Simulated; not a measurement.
**H-SiC-H chair bilayer (AA) in a perpendicular field**

What dipole does a perpendicular field induce in the H-SiC-H chair bilayer (AA), and does the gap follow? A positive field points along +c.

Calculated with an electronic-structure code; plane-wave DFT, r2SCAN-D4, built-in PAW, in the first sound run; inputs show where later runs differ.

**1. Set-up**

The cell holds 8 atoms: 4 H, 2 C and 2 Si. Cell: a = 3.086 Å, b = 3.086 Å, c = 48.027 Å, α = 90.0°, β = 90.0°, γ = 120.0°. Regions: layer 1: H-SiC-H chair, 4 atoms (2 H, 1 C and 1 Si); layer 2: H-SiC-H chair, 4 atoms (2 H, 1 C and 1 Si). Vacuum lies along c.

**2. Relaxation**

The starting cell is a guess, so the in-plane lattice and the atoms are relaxed first, with the slab cut off from its images along the normal.

The input, input.yaml:

```yaml
crystal:
  lattice:
    - [3.0855, 0.0, 0.0]
    - [-1.54275, 2.6721213834, 0.0]
    - [0.0, 0.0, 48.0266666687]
  atoms:
    - { symbol: H, position: [0.6666666667, 0.3333333333, 0.4112298723] }
    - { symbol: C, position: [0.6666666667, 0.3333333333, 0.4335091616] }
    - { symbol: Si, position: [0.3333333333, 0.6666666667, 0.4464880622] }
    - { symbol: H, position: [0.3333333333, 0.6666666667, 0.4760549694] }
    - { symbol: H, position: [0.6666666667, 0.3333333333, 0.5239450306] }
    - { symbol: C, position: [0.6666666667, 0.3333333333, 0.5462243198] }
    - { symbol: Si, position: [0.3333333333, 0.6666666667, 0.5592032204] }
    - { symbol: H, position: [0.3333333333, 0.6666666667, 0.5887701277] }
  periodic: [true, true, false]
kpoints:
  mp_grid: { grid: [12, 12, 1] }
hamiltonian:
  xc: r2scan
  dispersion: d4
scf:
  occupations: { method: fermi_dirac, width: 0.05 }
  convergence: { dr2_threshold: 1.0e-09 }
relax:
  f_tol: 0.004
  max_steps: 90
  cell: {}
output:
  write_potential: true
  write_density: true
  volumetric_format: npy
```

Run with:

```
> dft run input.yaml --threads 4 --pin off --max-ram 6144MiB --backend cpu --events-out ev --progress --plain --runs-dir out
```

Numbers of over 12 decimals in the logs are rounded to 6 here.

The log of the run:

```text
Warning: relax.cell: scf.convergence.dr2_threshold = 1e-9 eV is looser than the 2.33074849016e-10 eV advised for a relaxation that steers and ends on the stress (1e-10 eV for each atom of the cell: 8, times the square of relax.cell.stress_2d_tol = 0.05 N/m over 18.5 Å (the atoms' height at the walk's start and 5 Å past either face), 2.699e-2 GPa, over a crystal's default 0.05). What an SCF threshold leaves in a stress goes as its square root, and in the free energy as the threshold itself, and one threshold admits the most on a small cell: [figures from the program's tests cut] Set scf.convergence.dr2_threshold to 2.33074849016e-10 eV or tighter. [rest of the remark cut]
Engine: dft, x86_64-unknown-linux-gnu
Pseudopotentials: kind: paw
Pseudopotential: H, paw, valence charge 1, recommended cutoff 500 eV (meta_gga), H.paw
Pseudopotential: C, paw, valence charge 4, recommended cutoff 500 eV (meta_gga), C.paw
Pseudopotential: Si, paw, valence charge 4, recommended cutoff 500 eV (meta_gga), Si.paw
Functional definition: r2SCAN
  parameter k0 = 0.174
  parameter k1 = 0.065
  parameter a1 = 4.9479
  exchange = r2scan_x(k0 = k0, k1 = k1, a1 = a1)
  correlation = r2scan_c
Crystal: 8 atoms, lattice volume = 395.972 Å³
Basis set: ecut = 500 eV, 10111 PW (Γ), exchange–correlation on 96×96×1440 points (64 copies of the dense FFT grid, shifted against one another)
Bands: 18, of which v1, the nominal top of the filled ones, is band 10 counted from 1 (9 counted from 0)
Symmetry: 6 space group operations
Space group: P3m1 (ITA 156), of the structure as read, at distance tolerance 7.3e-5 Å
k-points: 19 of 144 (time reversal used)
Non-local potential: H, projectors of the file, l = 0: 2, l = 1: 1
Non-local potential: C, projectors of the file, l = 0: 2, l = 1: 2, l = 2: 1
Non-local potential: Si, projectors of the file, l = 0: 2, l = 1: 2, l = 2: 2
PAW form: soft (Blöchl's): semilocal exchange-correlation on the pseudo side does not see the compensation charge
PAW frozen core: C, regenerated for the run's functional (the file was generated under x = pbe(κ = 0.804, μ = 0.219515), c = pbe(β = 0.066725))
PAW frozen core: Si, regenerated for the run's functional (the file was generated under x = pbe(κ = 0.804, μ = 0.219515), c = pbe(β = 0.066725))
PAW one-centre angular grid: H, 302 points (default); XC on 160 Gauss nodes
PAW one-centre angular grid: C, 302 points (default); XC on 239 of its mesh's 2573 points in the sphere
PAW one-centre angular grid: Si, 302 points (default); XC on 160 Gauss nodes
Initial density: superposition of atomic densities (neutral atoms: chi_scale 0, normalization atom), corrected by the library's trained network
Initial wavefunctions: pseudopotential atomic-orbital guess
Functional: x = r2scan, c = r2scan; τ floored in thin density (d = 2e-4 eV/Å³)
SCF iter   1: F=—  HF=-1846.743205 eV  |F-HF|=—  |Δ(HF+E_count)|=         —  Δρ=2.55e-3  dr2=4.78e-2  dr2_τ=4.59e-1  ethr=1.77e-3  ⟨swp⟩=13.1  Hψ=3510  notcnv=0  defer=8
preconditioner: auto → Resta (q_TF=auto, 1.659 Å⁻¹)  ε∞=1.4  [insulator: Δε(μ)=3.482 eV  Ē_g=12.519 eV  σ=0.050 eV  W_gap=1.00  n_scr=24 (ndim 8)  ℏωp=8.3 eV  f_vac=0.759  D(μ)=0.00/eV (n_scr^D=0)  ε∞_Penn≈1.4  vacuum switching on, ρ_ref=1.1e-2 e/Å³]
SCF iter   2: F=—  HF=-1846.692769 eV  |F-HF|=—  |Δ(HF+E_count)|=   5.04e-2  Δρ=1.50e-3  dr2=1.00e-2  dr2_τ=2.34e-4  ethr=2.39e-4  ⟨swp⟩=4.5  Hψ=950  notcnv=0  defer=60
SCF iter   3: F=—  HF=-1846.694155 eV  |F-HF|=—  |Δ(HF+E_count)|=   1.39e-3  Δρ=4.80e-4  dr2=2.83e-3  dr2_τ=7.06e-5  ethr=5.00e-5  ⟨swp⟩=5.6  Hψ=849  notcnv=0  defer=58
SCF iter   4: F=—  HF=-1846.694044 eV  |F-HF|=—  |Δ(HF+E_count)|=   1.11e-4  Δρ=1.60e-4  dr2=2.57e-4  dr2_τ=5.07e-6  ethr=1.42e-5  ⟨swp⟩=3.9  Hψ=756  notcnv=0  defer=48
SCF iter   5: F=—  HF=-1846.694082 eV  |F-HF|=—  |Δ(HF+E_count)|=   3.82e-5  Δρ=5.08e-5  dr2=1.13e-5  dr2_τ=5.30e-7  ethr=1.29e-6  ⟨swp⟩=3.1  Hψ=605  notcnv=0  defer=48
SCF iter   6: F=—  HF=-1846.694102 eV  |F-HF|=—  |Δ(HF+E_count)|=   1.98e-5  Δρ=1.57e-5  dr2=1.07e-6  dr2_τ=1.46e-7  ethr=5.67e-8  ⟨swp⟩=2.5  Hψ=545  notcnv=0  defer=48
SCF iter   7: F=—  HF=-1846.694076 eV  |F-HF|=—  |Δ(HF+E_count)|=   2.58e-5  Δρ=3.68e-6  dr2=5.53e-8  dr2_τ=4.22e-9  ethr=5.37e-9  ⟨swp⟩=2.8  Hψ=591  notcnv=0  defer=48
SCF iter   8: F=—  HF=-1846.694076 eV  |F-HF|=—  |Δ(HF+E_count)|=   1.82e-7  Δρ=1.04e-6  dr2=1.33e-8  dr2_τ=2.37e-10  ethr=2.76e-10  ⟨swp⟩=2.8  Hψ=586  notcnv=0  defer=48
SCF iter   9: F=—  HF=-1846.694076 eV  |F-HF|=—  |Δ(HF+E_count)|=   9.41e-9  Δρ=4.40e-7  dr2=2.22e-9  dr2_τ=7.18e-11  ethr=6.66e-11  ⟨swp⟩=2.5  Hψ=518  notcnv=0  defer=48
SCF iter  10: F=-1846.694076 eV  HF=-1846.694076 eV  |F-HF|=3.03e-10  |Δ(HF+E_count)|=   1.51e-9  Δρ=1.04e-7  dr2=6.79e-11  dr2_τ=2.45e-12  ethr=5.00e-12  ⟨swp⟩=11.0  Hψ=2078  notcnv=0
SCF 1 converged in 10 iterations: F = -1846.694076 eV  dr2 = 6.79e-11
  greatest PAW one-centre occupation: 0.662 electrons in one spin orbital (limit 2), on the C atom at site 5 (counted from 0), in its partial waves of l = 0
relax step   1: F+E_penalty+E_count = -1846.69407605 eV  Δ(F+E_penalty+E_count) = +0.000e0 eV  max|allowed force component| = 2.240e0 eV/Å  Δτ_max = 0.0000 Å  P = +0.085 N/m  Ω = 395.972 Å³  fix = [c, alpha, beta]  reactions: c +0.000 N/m  (10 SCF iters, accepted)
Crystal: 8 atoms, lattice volume = 402.588 Å³
Basis set: ecut = 500 eV, 10243 PW (Γ), exchange–correlation on 96×96×1440 points (64 copies of the dense FFT grid, shifted against one another)
Initial density: handed on by an earlier stage of this run
Initial wavefunctions: those handed on with the density
iter 1 solved again at ethr=2.23e-3 eV; its pass at ethr=3.10e-3 eV (dr2=4.47e-1 eV) is discarded
SCF iter   1: F=—  HF=-1846.799429 eV  |F-HF|=—  |Δ(HF+E_count)|=         —  Δρ=1.14e-2  dr2=4.73e-1  dr2_τ=2.28e-1  ethr=2.23e-3  ⟨swp⟩=1.2  Hψ=3220  notcnv=0
preconditioner: auto → Resta (q_TF=auto, 1.654 Å⁻¹)  ε∞=1.5  [insulator: Δε(μ)=2.963 eV  Ē_g=12.225 eV  σ=0.050 eV  W_gap=1.00  n_scr=24 (ndim 8)  ℏωp=8.3 eV  f_vac=0.780  D(μ)=0.00/eV (n_scr^D=0)  ε∞_Penn≈1.5  vacuum switching on, ρ_ref=1.1e-2 e/Å³]
SCF iter   2: F=—  HF=-1846.839288 eV  |F-HF|=—  |Δ(HF+E_count)|=   3.99e-2  Δρ=4.63e-3  dr2=7.66e-2  dr2_τ=3.06e-3  ethr=2.23e-3  ⟨swp⟩=4.2  Hψ=1105  notcnv=0  defer=35
SCF iter   3: F=—  HF=-1846.837628 eV  |F-HF|=—  |Δ(HF+E_count)|=   1.66e-3  Δρ=2.75e-3  dr2=1.68e-2  dr2_τ=5.19e-4  ethr=3.83e-4  ⟨swp⟩=4.7  Hψ=828  notcnv=0  defer=44
[...]
relax step   5: F+E_penalty+E_count = -1846.86718234 eV  Δ(F+E_penalty+E_count) = -1.010e-4 eV  max|allowed force component| = 4.455e-3 eV/Å  Δτ_max = 0.0027 Å  P = -0.006 N/m  Ω = 399.389 Å³  energy of the carried Pulay correction = -1.768e-4 eV  fix = [c, alpha, beta]  reactions: c -0.000 N/m  (7 SCF iters, accepted)
[...]
relax step   6: F+E_penalty+E_count = -1846.86718391 eV  Δ(F+E_penalty+E_count) = -1.571e-6 eV  max|allowed force component| = 2.898e-4 eV/Å  Δτ_max = 0.0008 Å  P = +0.001 N/m  Ω = 399.373 Å³  energy of the carried Pulay correction = -1.760e-4 eV  fix = [c, alpha, beta]  reactions: c +0.000 N/m  (6 SCF iters, accepted)
Initial wavefunctions: pseudopotential atomic-orbital guess (no wavefunctions were taken with the density)
iter 1 solved again at ethr=8.88e-7 eV; its pass at ethr=3.10e-3 eV (dr2=1.78e-4 eV) is discarded
SCF iter   1: F=—  HF=-1846.867238 eV  |F-HF|=—  |Δ(HF+E_count)|=         —  Δρ=2.28e-5  dr2=5.37e-8  dr2_τ=2.63e-8  ethr=8.88e-7  ⟨swp⟩=4.9  Hψ=5044  notcnv=0
eigensolver tolerance schedule: the retry pair's looser diagonalisation over-reported the residual by 3304.82 of it (diagonalisation noise at 17.69 of the residual, at the tolerance the schedule requests for it); recorded, not acted on — ethr = c·dr2/N_el stays at c = 1.0e-1
preconditioner: auto → Resta (q_TF=auto, 1.656 Å⁻¹)  ε∞=1.5  [insulator: Δε(μ)=2.623 eV  Ē_g=12.138 eV  σ=0.050 eV  W_gap=1.00  n_scr=24 (ndim 8)  ℏωp=8.3 eV  f_vac=0.776  D(μ)=0.00/eV (n_scr^D=0)  ε∞_Penn≈1.5  vacuum switching on, ρ_ref=1.1e-2 e/Å³]
SCF iter   2: F=—  HF=-1846.867235 eV  |F-HF|=—  |Δ(HF+E_count)|=   3.27e-6  Δρ=1.15e-5  dr2=3.36e-8  dr2_τ=5.33e-7  ethr=2.68e-10  ⟨swp⟩=5.6  Hψ=1247  notcnv=0
SCF iter   3: F=—  HF=-1846.867305 eV  |F-HF|=—  |Δ(HF+E_count)|=   7.00e-5  Δρ=5.05e-6  dr2=9.12e-9  dr2_τ=3.43e-8  ethr=1.68e-10  ⟨swp⟩=4.3  Hψ=890  notcnv=0
SCF iter   4: F=—  HF=-1846.867344 eV  |F-HF|=—  |Δ(HF+E_count)|=   3.98e-5  Δρ=1.13e-6  dr2=3.03e-9  dr2_τ=1.14e-9  ethr=4.56e-11  ⟨swp⟩=4.2  Hψ=937  notcnv=0
SCF iter   5: F=—  HF=-1846.867349 eV  |F-HF|=—  |Δ(HF+E_count)|=   4.24e-6  Δρ=3.86e-7  dr2=1.42e-9  dr2_τ=9.89e-11  ethr=1.52e-11  ⟨swp⟩=3.9  Hψ=813  notcnv=0
iter 6 met the thresholds in force, and the SCF goes on: an eigenvalue changes by 4.57 meV, over its tolerance of 1.08 meV (output.eigenvalues, Limitations)
SCF iter   6: F=-1846.867349 eV  HF=-1846.867349 eV  |F-HF|=1.07e-8  |Δ(HF+E_count)|=   3.02e-7  Δρ=1.52e-7  dr2=1.55e-10  dr2_τ=1.43e-11  ethr=5.00e-12  ⟨swp⟩=20.8  Hψ=3588  notcnv=0
iter 7 met the thresholds in force, and the SCF goes on: an eigenvalue changes by 5.98 meV, over its tolerance of 1.04 meV (output.eigenvalues, Limitations)
SCF iter   7: F=-1846.867349 eV  HF=-1846.867349 eV  |F-HF|=6.33e-10  |Δ(HF+E_count)|=   1.02e-8  Δρ=2.88e-8  dr2=1.64e-11  dr2_τ=2.26e-13  ethr=1.00e-12  ⟨swp⟩=10.0  Hψ=2441  notcnv=0
Mixer restart at iter 7: flushing history
SCF iter   8: F=-1846.867349 eV  HF=-1846.867349 eV  |F-HF|=3.55e-11  |Δ(HF+E_count)|=  6.71e-10  Δρ=5.32e-8  dr2=7.73e-11  dr2_τ=3.00e-13  ethr=1.00e-12  ⟨swp⟩=10.3  Hψ=2370  notcnv=0
SCF 7 converged in 8 iterations: F = -1846.867349 eV  dr2 = 7.73e-11
relax step   7: F+E_penalty+E_count = -1846.86734889 eV  Δ(F+E_penalty+E_count) = -1.650e-4 eV  max|allowed force component| = 2.986e-4 eV/Å  Δτ_max = 0.0000 Å  P = -0.000 N/m  Ω = 399.373 Å³  fix = [c, alpha, beta]  reactions: c -0.000 N/m  stress off target by 3.84e-4 N/m on what of the cell is left free  SCF on the basis re-selected at this cell (its energy is not comparable with the rows above)  (8 SCF iters)
basis re-selected at this cell: Δ(F+E_penalty+E_count) = -1.650e-4 eV, ΔP = -0.001 N/m vs the last step (what re-selecting the basis moved, of the pressure what is left beyond the Pulay correction that the steps carried, after the strain that the cell walked since its last selection, with what the two solves' SCF thresholds leave and, on support functions, any second-order correction that the steps lacked; it is no m [...]
WARN: The output density's exchange-correlation potential varies sharply where the density is thin. Do not read a vacuum level from v_tot or v_xc, or from such a field of the output density. On a cell that repeats whose density bears no net charge and no dipole along the vacuum's axis use v_es (v_loc + v_h of the components); under efield.dipole_correction with no amplitude use v_es + v_field, which holds any externa [...]
SCF converged after 8 iterations
an eigenvalue changed by more than its tolerance at an iteration that met the thresholds in force, so the SCF went on 2 times, its first undamped step at iteration 7: the last check found none over its tolerance
Free energy (F): -1846.867349 eV
Harris-Foulkes:  -1846.867349 eV  (|F-HF|=3.55e-11)
Internal energy: -1846.867349 eV  (E = F + TS)
E sigma→0 (E₀):  -1846.867349 eV
Fermi energy:    -3.373232 eV
--- Per-component energies (eV) ---
  E_band       = -221.922681
  E_kinetic    = 324.245659
  E_local      = -39668.951194  (includes V_loc(G=0)·N_el)
  E_nonlocal   = 108.596750
  E_hartree    = 19653.930257
  E_xc         = -237.302980
  E_vxc        = -286.339355  (∫ρ·V_xc dr)
  E_paw        = -1243.122897  (= ΣΔE_a)
  E_vpaw       = -21.519330  (= ΣTr[D̂ρ^β])
  E_aug_tail   = -0.001821  (compensation charges beyond the density's cutoff)
  E_vtau       = 14.186486  (kinetic-family band-sum trace: ∫τ·v_τ [+ j·A + Jᵃ·Aᵃ] dr)
  E_ewald      = 19216.256704
  E_disp       = -0.315414  (pairwise vdW)
  E_core_change = -0.202413  (= ΣΔE_core)
  E_smearing   = -0.000000  (= −TS)
  E_closure    = 0.000000  (closes the sum)
  Σ components = -1846.867349   (vs F -1846.867349, Δ=0.00e0)
--- Forces (eV/Å), atoms counted from 1 ---
  atom   1  H     -0.00000000    -0.00000000     0.00002129
  atom   2  C      0.00000000     0.00000000    -0.00002248
  atom   3  Si     0.00000000    -0.00000000     0.00025331
  atom   4  H      0.00000000     0.00000000    -0.00025641
  atom   5  H     -0.00000000    -0.00000000    -0.00000602
  atom   6  C     -0.00000000     0.00000000     0.00002309
  atom   7  Si     0.00000000    -0.00000000     0.00030240
  atom   8  H      0.00000000     0.00000000    -0.00028490
  max |Σ_I F_I| component: 3.03e-5 eV/Å
--- 2D stress c σ (N/m, compression-positive) ---
       -0.000384      -0.000000      -0.000000
       -0.000000      -0.000384       0.000000
       -0.000000       0.000000      -0.000000
  P = ½ c Tr σ = -0.0004 N/m
--- Band table (eV; the first three rows and the last of 19) ---
  k-point 0: bands = [... 6 lower, -6.4797, -6.4797, -4.6843, -4.6843, -2.0732 (-2.0737°), -1.5994, -1.0286, -0.2144, ... 4 higher]
  k-point 1: bands = [... 6 lower, -6.9953, -6.6326, -5.2595, -4.8373, -1.9427 (-1.9430°), -1.4570, -0.8882, -0.0756, ... 4 higher]
  k-point 2: bands = [... 6 lower, -7.0272, -7.0092, -6.4971, -5.2140, -1.5691 (-1.5692°), -1.0327, -0.4766, 0.2003, ... 4 higher]
  k-point 18: bands = [... 6 lower, -9.4095, -8.8255, -8.7867, -6.9413, -0.8295, 1.0775, 1.0802, 1.3008, ... 4 higher]
  ° read free of the cell's end (the report's vacuum.weakly_bound_levels)
--- Relaxed structure (6 steps of the walk, 6 accepted, 1 SCFs on fresh bases) ---
  F+E_penalty+E_count = -1846.86734889 eV   max|allowed force component| = 2.986e-4 eV/Å   (the final SCF, on the basis selected at the relaxed cell)
  cell:  # Å, volume = 399.3732 Å³
    - [3.098724, 0.0, 0]
    - [-1.549362, 2.683574, 0]
    - [0, 0, 48.0266666687]
  atoms:
    - { symbol: H, position: [0.666667, 0.333333, 0.415961] }
    - { symbol: C, position: [0.666667, 0.333333, 0.438887] }
    - { symbol: Si, position: [0.333333, 0.666667, 0.450776] }
    - { symbol: H, position: [0.333333, 0.666667, 0.481729] }
    - { symbol: H, position: [0.666667, 0.333333, 0.518667] }
    - { symbol: C, position: [0.666667, 0.333333, 0.541573] }
    - { symbol: Si, position: [0.333333, 0.666667, 0.553434] }
    - { symbol: H, position: [0.333333, 0.666667, 0.584397] }
```

Wall time 45 s (4 threads of Intel Xeon Platinum 8488C (Sapphire Rapids), shared host); peak memory 1.4 GiB.

The steps of the relaxation:

```
step  energy less that of the first step (eV)  largest force component (eV/Å)  volume (Å³)
   1                                   0.0000                          2.2400       395.97
   2                                  -0.1482                          0.4659       402.59
   3                                  -0.1724                          0.0703       400.36
   4                                  -0.1730                          0.0190       399.83
   5                                  -0.1731                          0.0045       399.39
   6                                  -0.1731                          0.0003       399.37
  7*                                  -0.1733                          0.0003       399.37
```

Relaxation steps marked * repeat the geometry before them on a plane-wave basis chosen anew for their cell, so energy and pressure can jump there.

Forces are held to the 6 operations that the run works with; a distortion that breaks them can't arise in this run.

| cell as run | before | after | change |
| --- | --- | --- | --- |
| a (Å) | 3.086 | 3.099 | +0.4 % |
| b (Å) | 3.086 | 3.099 | +0.4 % |

The atoms that moved most (Å, along periodic axes as changes of fractional coordinates times the final cell, across vacuum about the mean position):

```csv
atom,dx,dy,dz,length
Si7,0.000,0.000,-0.277,0.277
H4,0.000,0.000,0.273,0.273
C2,0.000,0.000,0.258,0.258
H5,0.000,0.000,-0.253,0.253
H1,0.000,0.000,0.227,0.227
C6,0.000,0.000,-0.223,0.223
H8,0.000,0.000,-0.210,0.210
Si3,0.000,0.000,0.206,0.206
```

Numbers from this step:

- gap on the k-mesh: 2.611 eV

The lattice constant a goes from 3.086 to 3.099 Å.

(Continued in part 2 of 4.)

[Logs are printed without paths, hosts, clocks, repeated set-up lines and the standing remarks that a program may print on its own settings, such as how far it seeks lower states.]

[Hosts, paths, dates, database ids (printed as entryN), source tags and the programs' standing remarks are cut or masked in the printed files.]

[Maps of the electrostatic potential energy from the program leave out the sawtooth potential of an applied field or a dipole correction, so their vacuum need not be flat; planar profiles and work functions include it.]
